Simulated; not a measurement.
# Cu(111) / 4.5 Å vacuum / Ni(111) under bias

Do two unlike metals across vacuum rectify? Test case: Cu(111) / 4.5 Å vacuum / Ni(111).

Main program and level: unnamed code; plane-wave DFT, LDA, PAW files, collinear spin; density and current solved under bias between two reservoirs (Landauer), atoms on ideal sites; PAW set soft_1.

## (1) Set-up

The cell holds 25 atoms: 12 Cu and 13 Ni. Its edges and angles: a = 2.556 Å, b = 2.556 Å, c = 64.660 Å, α = 90.0°, β = 90.0°, γ = 120.0°. It derives from Cu and Ni. Regions: left lead, 12 atoms (12 Cu); right lead, 13 atoms (13 Ni). Vacuum lies along c.

## (2) The bias sweep

The density is solved on a 9×9 mesh with one point along the slab's normal, since vacuum closes the cell; the transmission takes a finer 20×20 mesh, because tunnelling weighs small parts of the zone. The current is taken at 300 K, and the energy step of 0.036 eV resolves that Fermi function; the density is filled with the wider smearing of 0.1 eV, which the coarser mesh needs. The outer part of each lead acts as a reservoir. Both signs of the bias are run because the two electrodes differ.

Contents of input.yaml:

```yaml
crystal:
  lattice:
    - [2.5561627297, 0.0, 0.0]
    - [-1.2780813649, 2.2137018601, 0.0]
    - [0.0, 0.0, 64.6598605507]
  atoms:
    - { symbol: Cu, position: [0.0, 0.0, 0.1082588168] }
    - { symbol: Cu, position: [0.3333333333, 0.6666666667, 0.1405369274] }
    - { symbol: Cu, position: [0.6666666667, 0.3333333333, 0.172815038] }
    - { symbol: Cu, position: [0.0, 0.0, 0.2050931486] }
    - { symbol: Cu, position: [0.3333333333, 0.6666666667, 0.2373712592] }
    - { symbol: Cu, position: [0.6666666667, 0.3333333333, 0.2696493697] }
    - { symbol: Cu, position: [0.0, 0.0, 0.3019274803] }
    - { symbol: Cu, position: [0.3333333333, 0.6666666667, 0.3342055909] }
    - { symbol: Cu, position: [0.6666666667, 0.3333333333, 0.3664837015] }
    - { symbol: Cu, position: [0.0, 0.0, 0.3987618121] }
    - { symbol: Cu, position: [0.3333333333, 0.6666666667, 0.4310399227] }
    - { symbol: Cu, position: [0.6666666667, 0.3333333333, 0.4633180332] }
    - { symbol: Ni, position: [0.3333333333, 0.6666666667, 0.5329129869], spin: 1.0 }
    - { symbol: Ni, position: [0.6666666667, 0.3333333333, 0.5628153366], spin: 1.0 }
    - { symbol: Ni, position: [0.0, 0.0, 0.5927176863], spin: 1.0 }
    - { symbol: Ni, position: [0.3333333333, 0.6666666667, 0.622620036], spin: 1.0 }
    - { symbol: Ni, position: [0.6666666667, 0.3333333333, 0.6525223857], spin: 1.0 }
    - { symbol: Ni, position: [0.0, 0.0, 0.6824247354], spin: 1.0 }
    - { symbol: Ni, position: [0.3333333333, 0.6666666667, 0.712327085], spin: 1.0 }
    - { symbol: Ni, position: [0.6666666667, 0.3333333333, 0.7422294347], spin: 1.0 }
    - { symbol: Ni, position: [0.0, 0.0, 0.7721317844], spin: 1.0 }
    - { symbol: Ni, position: [0.3333333333, 0.6666666667, 0.8020341341], spin: 1.0 }
    - { symbol: Ni, position: [0.6666666667, 0.3333333333, 0.8319364838], spin: 1.0 }
    - { symbol: Ni, position: [0.0, 0.0, 0.8618388335], spin: 1.0 }
    - { symbol: Ni, position: [0.3333333333, 0.6666666667, 0.8917411832], spin: 1.0 }
magnetization:
  spin_polarized: true
kpoints:
  mp_grid: { grid: [9, 9, 1] }
hamiltonian:
  xc: lda
  pseudopotentials: { kind: paw, paw: { folder: soft_1 }, xc_functional: pbe }
scf:
  occupations: { method: fermi_dirac, width: 0.1 }
  max_iter: 80
output:
  current_voltage:
    leads: [[5, 6], [17, 18]]
    bias: [0.3, -0.3, 0.6, -0.6]
    kmesh: [20, 20]
    de: 0.036
    electrode_ends: [11, 12]
  write_potential: true
  write_density: true
  volumetric_format: npy
  elf: true
```

Started as:

```console
$ dft run input.yaml --threads 4 --pin off --max-ram 15360MiB --backend cpu --events-out ev --progress --plain --runs-dir out
```

Numbers of over 12 decimals in the logs are rounded to 6 here.

The log of the run:

```text
Engine: dft, aarch64-unknown-linux-gnu
Pseudopotentials: kind: paw
Pseudopotential: Cu, paw, valence charge 19, recommended cutoff 420 eV (normal), soft_1/Cu.paw
Pseudopotential: Ni, paw, valence charge 18, recommended cutoff 420 eV (normal), soft_1/Ni.paw
Functional definition: SPW92
  exchange = slater_x
  correlation = pw_c
Crystal: 25 atoms, lattice volume = 365.883 Å³
Basis set: ecut = 420 eV, 7315 PW (Γ)
Bands: 285, of which v1, the nominal top of the filled ones, is band 231 counted from 1 (230 counted from 0)
Symmetry: 6 space group operations
Space group: P3m1 (ITA 156), of the structure as read, at distance tolerance 7.2e-5 Å
Magnetic group: BNS 156.49 (UNI 1279), of the structure as read, at distance tolerance 7.2e-5 Å
k-points: 12 of 81 (time reversal used)
Non-local potential: Cu, projectors of the file, l = 0: 3, l = 1: 2, l = 2: 3, l = 3: 1
Non-local potential: Ni, projectors of the file, l = 0: 3, l = 1: 2, l = 2: 3, l = 3: 1
PAW form: soft (Blöchl's): semilocal exchange-correlation on the pseudo side does not see the compensation charge
PAW frozen core: Cu, regenerated for the run's functional, and the local potential with it (the file was generated under x = pbe(κ = 0.804, μ = 0.219515), c = pbe(β = 0.066725))
PAW frozen core: Ni, regenerated for the run's functional, and the local potential with it (the file was generated under x = pbe(κ = 0.804, μ = 0.219515), c = pbe(β = 0.066725))
PAW one-centre angular grid: Cu, 590 points (default); XC on 64 Gauss nodes
PAW one-centre angular grid: Ni, 590 points (default); XC on 64 Gauss nodes
Starting moments: Σ|m| = 13 μB on 13 of 25 sites
Initial wavefunctions: pseudopotential atomic-orbital guess
Functional: x = slater, c = lda
SCF iter   1: F=—  HF=-153718.565050 eV  |F-HF|=—  |Δ(HF+E_count)|=         —  Δρ=2.12e-1 (↑1.90e-1 ↓2.12e-1)  dr2=1.63e4  dr2_m=2.09e1  M=1.327 μB ∫|m|=1.605 μB  β_m=0.30  ethr=3.10e-3  ⟨swp⟩=7.0  Hψ=27151  notcnv=0  defer=237
Mixer restart at iter 1: flushing history
preconditioner: auto → LDOS  [metal: Δε(μ)=0.003 eV  Ē_g=8.435 eV  σ=0.100 eV  W_gap=0.01  n_scr=58 (ndim 8)  ℏωp=31.4 eV  f_vac=0.208  D(μ)=50.96/eV (n_scr^D=738)]
spin=Collinear: LDOS preconditioning applied to the charge; magnetization (m = ρ↑ − ρ↓) channel mixes plain (no charge-response kernel on spin).
SCF iter   2: F=—  HF=-153704.532789 eV  |F-HF|=—  |Δ(HF+E_count)|=    1.40e1  Δρ=9.80e-2 (↑4.14e-2 ↓9.80e-2)  dr2=4.15e3  dr2_m=3.51e0  M=4.167 μB ∫|m|=4.463 μB  β_m=0.31  ethr=3.10e-3  ⟨swp⟩=3.1  Hψ=15445  notcnv=0  defer=738
SCF iter   3: F=—  HF=-153714.721067 eV  |F-HF|=—  |Δ(HF+E_count)|=    1.02e1  Δρ=7.39e-2 (↑7.11e-2 ↓7.39e-2)  dr2=1.95e3  dr2_m=1.40e-1  M=5.593 μB ∫|m|=6.039 μB  β_m=0.27  ethr=3.10e-3  ⟨swp⟩=2.9  Hψ=13608  notcnv=0  defer=783
SCF iter   4: F=—  HF=-153716.271653 eV  |F-HF|=—  |Δ(HF+E_count)|=    1.55e0  Δρ=2.82e-2 (↑2.82e-2 ↓1.74e-2)  dr2=3.71e2  dr2_m=3.73e-1  M=6.419 μB ∫|m|=6.967 μB  β_m=0.40  ethr=3.10e-3  ⟨swp⟩=2.2  Hψ=10935  notcnv=0  defer=764
SCF iter   5: F=—  HF=-153718.705529 eV  |F-HF|=—  |Δ(HF+E_count)|=    2.43e0  Δρ=2.65e-2 (↑2.65e-2 ↓1.09e-2)  dr2=3.16e1  dr2_m=5.60e-1  M=6.926 μB ∫|m|=7.598 μB  β_m=0.44  ethr=3.10e-3  ⟨swp⟩=1.8  Hψ=7928  notcnv=0  defer=764
SCF iter   6: F=—  HF=-153717.850865 eV  |F-HF|=—  |Δ(HF+E_count)|=   8.55e-1  Δρ=1.93e-2 (↑1.08e-2 ↓1.93e-2)  dr2=3.72e1  dr2_m=3.20e-1  M=7.589 μB ∫|m|=8.447 μB  β_m=0.58  ethr=3.10e-3  ⟨swp⟩=2.0  Hψ=8534  notcnv=0  defer=792
SCF iter   7: F=—  HF=-153718.481619 eV  |F-HF|=—  |Δ(HF+E_count)|=   6.31e-1  Δρ=1.08e-2 (↑5.34e-3 ↓1.08e-2)  dr2=1.57e1  dr2_m=9.07e-2  M=7.686 μB ∫|m|=8.519 μB  β_m=0.64  ethr=3.10e-3  ⟨swp⟩=2.0  Hψ=8086  notcnv=0  defer=802
SCF iter   8: F=—  HF=-153718.614840 eV  |F-HF|=—  |Δ(HF+E_count)|=   1.33e-1  Δρ=8.50e-3 (↑5.65e-3 ↓8.50e-3)  dr2=6.42e0  dr2_m=2.96e-2  M=7.708 μB ∫|m|=8.535 μB  β_m=0.50  ethr=3.10e-3  ⟨swp⟩=1.8  Hψ=6903  notcnv=0  defer=804
SCF iter   9: F=—  HF=-153718.576235 eV  |F-HF|=—  |Δ(HF+E_count)|=   3.86e-2  Δρ=3.03e-3 (↑1.30e-3 ↓3.03e-3)  dr2=2.18e0  dr2_m=8.28e-3  M=7.660 μB ∫|m|=8.486 μB  β_m=0.65  ethr=1.39e-3  ⟨swp⟩=1.9  Hψ=8245  notcnv=0  defer=793
[...]
SCF iter  66: F=-153718.572587 eV  HF=-153718.572587 eV  |F-HF|=1.02e-9  |Δ(HF+E_count)|=  3.78e-10  Δρ=1.44e-8 (↑3.70e-9 ↓1.44e-8)  dr2=3.51e-11  dr2_m=1.10e-13  M=7.580 μB ∫|m|=8.409 μB  ethr=1.00e-12  ⟨swp⟩=1.0  Hψ=13776  notcnv=0
iter 67 did not close the SCF: its close was put off for an unfilled level that stood over its bar (scf_convergence_deferred on its scf_iter line)
SCF iter  67: F=-153718.572587 eV  HF=-153718.572587 eV  |F-HF|=5.82e-10  |Δ(HF+E_count)|=  5.53e-10  Δρ=1.92e-8 (↑3.69e-9 ↓1.92e-8)  dr2=2.69e-11  dr2_m=2.06e-13  M=7.580 μB ∫|m|=8.409 μB  ethr=1.00e-12  ⟨swp⟩=1.0  Hψ=13776  notcnv=0
iter 68 did not close the SCF: its close was put off for an unfilled level that stood over its bar (scf_convergence_deferred on its scf_iter line)
SCF iter  68: F=-153718.572587 eV  HF=-153718.572587 eV  |F-HF|=1.05e-9  |Δ(HF+E_count)|=  9.02e-10  Δρ=2.23e-8 (↑3.95e-9 ↓2.23e-8)  dr2=4.54e-11  dr2_m=2.87e-13  M=7.580 μB ∫|m|=8.409 μB  ethr=1.00e-12  ⟨swp⟩=1.0  Hψ=13776  notcnv=0
iter 69 did not close the SCF: its close was put off for an unfilled level that stood over its bar (scf_convergence_deferred on its scf_iter line)
SCF iter  69: F=-153718.572587 eV  HF=-153718.572587 eV  |F-HF|=1.46e-10  |Δ(HF+E_count)|=  9.02e-10  Δρ=2.27e-8 (↑4.04e-9 ↓2.27e-8)  dr2=4.75e-11  dr2_m=2.97e-13  M=7.580 μB ∫|m|=8.409 μB  ethr=1.00e-12  ⟨swp⟩=1.0  Hψ=13776  notcnv=0
iter 70 did not close the SCF: its close was put off for an unfilled level that stood over its bar (scf_convergence_deferred on its scf_iter line)
SCF iter  70: F=-153718.572587 eV  HF=-153718.572587 eV  |F-HF|=4.95e-10  |Δ(HF+E_count)|=  8.44e-10  Δρ=2.61e-8 (↑4.39e-9 ↓2.61e-8)  dr2=6.76e-11  dr2_m=4.00e-13  M=7.580 μB ∫|m|=8.409 μB  ethr=1.00e-12  ⟨swp⟩=1.0  Hψ=13922  notcnv=0
SCF iter  71: F=-153718.572587 eV  HF=-153718.572587 eV  |F-HF|=1.28e-9  |Δ(HF+E_count)|=  9.02e-10  Δρ=2.19e-8 (↑3.88e-9 ↓2.19e-8)  dr2=3.97e-11  dr2_m=2.76e-13  M=7.580 μB ∫|m|=8.409 μB  ethr=1.00e-12  ⟨swp⟩=1.0  Hψ=13776  notcnv=0
SCF 1 converged in 71 iterations: F = -153718.572587 eV  dr2 = 3.97e-11
  greatest PAW one-centre occupation: 1.001 electrons in one spin orbital (limit 2), on the Ni atom at site 24 (counted from 0), in its partial waves of l = 1
bias +0 V, iteration  1: dr2 9.11e-2 eV, mean Fermi level 11.7785 eV
bias +0 V, iteration  2: dr2 3.55e-2 eV, mean Fermi level 11.7789 eV
bias +0 V, iteration  3: dr2 8.16e-3 eV, mean Fermi level 11.7777 eV
bias +0 V, iteration  4: dr2 8.78e-3 eV, mean Fermi level 11.7802 eV
bias +0 V, iteration  5: dr2 6.23e-3 eV, mean Fermi level 11.7789 eV
bias +0 V, iteration  6: dr2 4.10e-3 eV, mean Fermi level 11.7794 eV
bias +0 V, iteration  7: dr2 1.08e-3 eV, mean Fermi level 11.7793 eV
bias +0 V, iteration  8: dr2 3.51e-4 eV, mean Fermi level 11.7794 eV
bias +0 V, iteration  9: dr2 1.14e-4 eV, mean Fermi level 11.7793 eV
bias +0 V, iteration 10: dr2 1.17e-4 eV, mean Fermi level 11.7794 eV
bias +0 V, iteration 11: dr2 2.51e-5 eV, mean Fermi level 11.7793 eV
bias +0 V, iteration 12: dr2 1.09e-5 eV, mean Fermi level 11.7793 eV
bias +0 V, iteration 13: dr2 6.45e-6 eV, mean Fermi level 11.7794 eV
bias +0 V, iteration 14: dr2 7.18e-6 eV, mean Fermi level 11.7793 eV
bias +0 V, iteration 15: dr2 1.59e-6 eV, mean Fermi level 11.7794 eV
bias +0 V, iteration 16: dr2 4.00e-7 eV, mean Fermi level 11.7794 eV
bias +0 V, iteration 17: dr2 8.26e-7 eV, mean Fermi level 11.7793 eV
bias +0 V, iteration 18: dr2 8.09e-7 eV, mean Fermi level 11.7794 eV
bias +0 V, iteration 19: dr2 1.82e-7 eV, mean Fermi level 11.7793 eV
bias +0 V, iteration 20: dr2 3.30e-8 eV, mean Fermi level 11.7794 eV
bias +0.3 V, iteration  1: dr2 7.80e1 eV, mean Fermi level 11.8936 eV
bias +0.3 V, iteration  2: dr2 1.47e1 eV, mean Fermi level 11.8344 eV
bias +0.3 V, iteration  3: dr2 2.41e-1 eV, mean Fermi level 11.7973 eV
bias +0.3 V, iteration  4: dr2 1.68e-1 eV, mean Fermi level 11.7710 eV
bias +0.3 V, iteration  5: dr2 9.87e-2 eV, mean Fermi level 11.7816 eV
bias +0.3 V, iteration  6: dr2 1.10e-2 eV, mean Fermi level 11.7832 eV
bias +0.3 V, iteration  7: dr2 3.80e-3 eV, mean Fermi level 11.7853 eV
bias +0.3 V, iteration  8: dr2 6.14e-4 eV, mean Fermi level 11.7846 eV
bias +0.3 V, iteration  9: dr2 8.86e-4 eV, mean Fermi level 11.7855 eV
bias +0.3 V, iteration 10: dr2 5.69e-4 eV, mean Fermi level 11.7845 eV
bias +0.3 V, iteration 11: dr2 3.26e-4 eV, mean Fermi level 11.7856 eV
bias +0.3 V, iteration 12: dr2 7.30e-5 eV, mean Fermi level 11.7851 eV
bias +0.3 V, iteration 13: dr2 1.05e-5 eV, mean Fermi level 11.7851 eV
bias +0.3 V, iteration 14: dr2 5.81e-6 eV, mean Fermi level 11.7850 eV
bias +0.3 V, iteration 15: dr2 2.09e-6 eV, mean Fermi level 11.7851 eV
bias +0.3 V, iteration 16: dr2 1.27e-6 eV, mean Fermi level 11.7851 eV
bias +0.3 V, iteration 17: dr2 4.47e-7 eV, mean Fermi level 11.7851 eV
bias +0.3 V, iteration 18: dr2 1.15e-7 eV, mean Fermi level 11.7851 eV
bias +0.3 V, iteration 19: dr2 3.36e-8 eV, mean Fermi level 11.7851 eV
bias -0.3 V, iteration  1: dr2 1.91e-2 eV, mean Fermi level 11.7735 eV
[...]
bias -0.6 V, iteration  7: dr2 4.78e-4 eV, mean Fermi level 11.7607 eV
bias -0.6 V, iteration  8: dr2 1.02e-4 eV, mean Fermi level 11.7616 eV
bias -0.6 V, iteration  9: dr2 3.52e-5 eV, mean Fermi level 11.7614 eV
bias -0.6 V, iteration 10: dr2 3.21e-5 eV, mean Fermi level 11.7614 eV
bias -0.6 V, iteration 11: dr2 2.22e-5 eV, mean Fermi level 11.7614 eV
bias -0.6 V, iteration 12: dr2 3.50e-6 eV, mean Fermi level 11.7614 eV
bias -0.6 V, iteration 13: dr2 1.74e-6 eV, mean Fermi level 11.7614 eV
bias -0.6 V, iteration 14: dr2 4.21e-7 eV, mean Fermi level 11.7614 eV
bias -0.6 V, iteration 15: dr2 4.48e-7 eV, mean Fermi level 11.7614 eV
bias -0.6 V, iteration 16: dr2 3.69e-7 eV, mean Fermi level 11.7614 eV
bias -0.6 V, iteration 17: dr2 1.99e-7 eV, mean Fermi level 11.7614 eV
bias -0.6 V, iteration 18: dr2 4.65e-8 eV, mean Fermi level 11.7614 eV
transmission: 274 of 2728 steps passed
transmission: 549 of 2728 steps passed
[...]
transmission: 2816 of 2816 steps passed
WARN: The output density's exchange-correlation potential varies sharply where the density is thin. Do not read a vacuum level from v_tot or v_xc, or from such a field of the output density. On a cell that repeats whose density bears no net charge and no dipole along the vacuum's axis use v_es (v_loc + v_h of the components); under efield.dipole_correction with no amplitude use v_es + v_field, which holds any externa [...]
SCF converged after 71 iterations
Magnetization: 7.5800 μB (234.7900 up, 227.2100 down)
Absolute magnetization: 8.4187 μB (∫|ρ↑−ρ↓|, with the PAW one-centre terms)
Spin contamination: 0.1801 ħ² per cell (⟨S²⟩ above its minimum at these occupations)
Per-site moments (μB) at R_I (Å): [(-4.920637500886602e-5, 1.054417), (-2.843092904687055e-5, 1.054417), (-2.4275312349185505e-5, 1.054417), (-1.3995908525456275e-5, 1.054417), (-3.26652527816265e-5, 1.054417), (-7.26878652432211e-5, 1.054417), (-0.000118368, 1.054417), (-0.000134952, 1.054417), (-0.000157724, 1.054417), (-0.000167636, 1.054417), (-0.000169978, 1.054417), (4.646955349321402e-6, 1.054417), (0.658312, 1.003346), (0.652146, 1.003346), (0.602197, 1.003346), (0.586561, 1.003346), (0.588299, 1.003346), (0.591869, 1.003346), (0.594567, 1.003346), (0.592861, 1.003346), (0.587134, 1.003346), (0.585007, 1.003346), (0.603866, 1.003346), (0.653965, 1.003346), (0.656769, 1.003346)]
Free energy (F): -153718.572587 eV
Harris-Foulkes:  -153718.572587 eV  (|F-HF|=1.28e-9)
Internal energy: -153717.698907 eV  (E = F + TS)
E sigma→0 (E₀):  -153718.135747 eV
Entropy (-TS):   -0.873680 eV (-34.947 meV/atom)
Fermi energy:    11.776265 eV
--- Per-component energies (eV) ---
  E_band       = -10514.844347
  E_kinetic    = 7562.586666
  E_local      = -1156222.578168  (includes V_loc(G=0)·N_el)
  E_nonlocal   = 9271.095503
  E_hartree    = 574259.976037
  E_xc         = -2276.752304
  E_vxc        = -2952.370855  (∫ρ·V_xc dr)
  E_paw        = -41618.505572  (= ΣΔE_a)
  E_vpaw       = -16693.551916  (= ΣTr[D̂ρ^β])
  E_aug_tail   = 0.021144  (compensation charges beyond the density's cutoff)
  E_ewald      = 455295.418280
  E_core_change = 11.039507  (= ΣΔE_core)
  E_smearing   = -0.873680  (= −TS)
  E_closure    = 0.000000  (closes the sum)
  Σ components = -153718.572587   (vs F -153718.572587, Δ=0.00e0)
--- Band table (eV; the first three rows and the last of 24) ---
  k-point 0 ↑: bands = [... 227 lower, 10.5402, 10.6005, 10.6005, 10.6183, 10.6183, 10.6431, 10.6431, 10.7582, ... 50 higher]
  k-point 1 ↑: bands = [... 227 lower, 10.5957, 10.6042, 10.6362, 10.6722, 10.6806, 10.7176, 10.7191, 10.7534, ... 50 higher]
  k-point 2 ↑: bands = [... 227 lower, 10.6540, 10.7196, 10.7432, 10.8291, 10.8869, 10.9160, 10.9217, 11.0106, ... 50 higher]
  k-point 11 ↓: bands = [... 227 lower, 14.9762, 15.0619, 15.0776, 15.0788, 15.1970, 15.2080, 15.2119, 15.4858, ... 50 higher]
--- Current–voltage curve ---
  leads      : [5, 6] from 7.00 to 29.96 and [17, 18] from 34.46 to 57.66 Å, reservoirs outside 21.61 and 42.90
  electrodes : end at 29.96 and 34.46 Å
  density    : 298 bands, filled at a thermal energy of 1.000e-1 eV; current at 300 K
  bias (V)   current (A)   every other point   every other energy   edges, levels   drop (V)   electrons moved   misfit (meV)   iterations
        +0      0.0000e0            0.0000e0             0.0000e0        0.0000e0     +0.000            0.00e0           43.0   20
      +0.3     1.6507e-6           1.8081e-6            1.6506e-6       4.8292e-9     +0.283           3.74e-3           42.4   19
      -0.3    -1.5862e-6          -1.4314e-6           -1.5930e-6       4.6816e-9     -0.280          -3.00e-3           44.4   14
      +0.6     3.3394e-6           3.6384e-6            3.3393e-6       9.9039e-9     +0.567           7.56e-3           42.4   15
      -0.6    -3.1840e-6          -2.8956e-6           -3.1829e-6       1.1247e-8     -0.559          -4.95e-3           46.5   18
  At 0 V the conductance is 5.4503e-6 S, 9.6319e13 S/m².
```

It took 65 min on 4 threads of Arm Neoverse V2, shared host; peak memory 8.1 GiB.

The column dr2 measures how far the density is from self-consistency, as an energy; F and HF (Harris–Foulkes) agree once it is small.

This step gave:

```yaml
free_energy: -153718.5726 eV
energy_at_zero_smearing: -153718.1357 eV
fermi_energy: 11.78 eV
magnetization: 7.580 μB
absolute_magnetization: 8.419 μB
conductance_at_0_v: 9.63e13 S/m²
conductance_at_0_v_per_cell: 0.07034 G₀
current_at_0p3_v: 1.65e-6 A
voltage_drop_at_0p3_v: 0.2833 V
current_at_minus_0p3_v: -1.59e-6 A
voltage_drop_at_minus_0p3_v: -0.2804 V
current_at_0p6_v: 3.34e-6 A
voltage_drop_at_0p6_v: 0.5669 V
current_at_minus_0p6_v: -3.18e-6 A
voltage_drop_at_minus_0p6_v: -0.5586 V
cell_area: 5.659 Å²
```

Cell area 5.659 Å². The current through one cell by bias:

```csv
bias (V),I (μA),current ampere up (μA),current_ampere down (μA)
-0.600,-3.18,-1.27,-1.92
-0.300,-1.59,-0.650,-0.937
0.000,0,0,0
0.300,1.65,0.784,0.866
0.600,3.34,1.68,1.66
```

Curves for up to five of the biases; the window between the two Fermi levels is ±V/2. The transmission per spin, zone mean, spin up by energy, zero at the mean Fermi level; read off at these points:

```csv
energy (eV),0 V,0.3 V,-0.3 V,0.6 V,-0.6 V
-0.576,-,-,-,0.0573,0.0653
-0.504,-,-,-,0.0601,0.0706
-0.468,-,-,-,0.0614,0.0669
-0.396,-,0.0551,0.0616,0.0607,0.0641
-0.360,-,0.0573,0.0599,0.0589,0.0590
-0.288,0.0572,0.0606,0.0538,0.0617,0.0590
-0.216,0.0597,0.0635,0.0524,0.0648,0.0548
-0.180,0.0606,0.0649,0.0530,0.0664,0.0518
-0.108,0.0594,0.0674,0.0534,0.0698,0.0497
-0.072,0.0606,0.0684,0.0518,0.0714,0.0497
0.000,0.0623,0.0652,0.0554,0.0750,0.0513
0.072,0.0597,0.0681,0.0582,0.0776,0.0536
0.108,0.0613,0.0695,0.0595,0.0761,0.0558
0.180,0.0644,0.0657,0.0622,0.0757,0.0583
0.216,0.0660,0.0675,0.0638,0.0774,0.0591
0.288,0.0697,0.0713,0.0667,0.0792,0.0558
0.360,-,0.0751,0.0686,0.0760,0.0544
0.396,-,0.0772,0.0680,0.0780,0.0558
0.468,-,-,-,0.0823,0.0581
0.504,-,-,-,0.0846,0.0594
0.576,-,-,-,0.0893,0.0598
```

(Part 1 of 2 ends here.)

[Logs are printed without paths, hosts, clocks, repeated set-up lines and the standing remarks that a program may print on its own settings, such as how far it seeks lower states.]

[Hosts, paths, dates, database ids (printed as entryN), source tags and the programs' standing remarks are cut or masked in the printed files.]
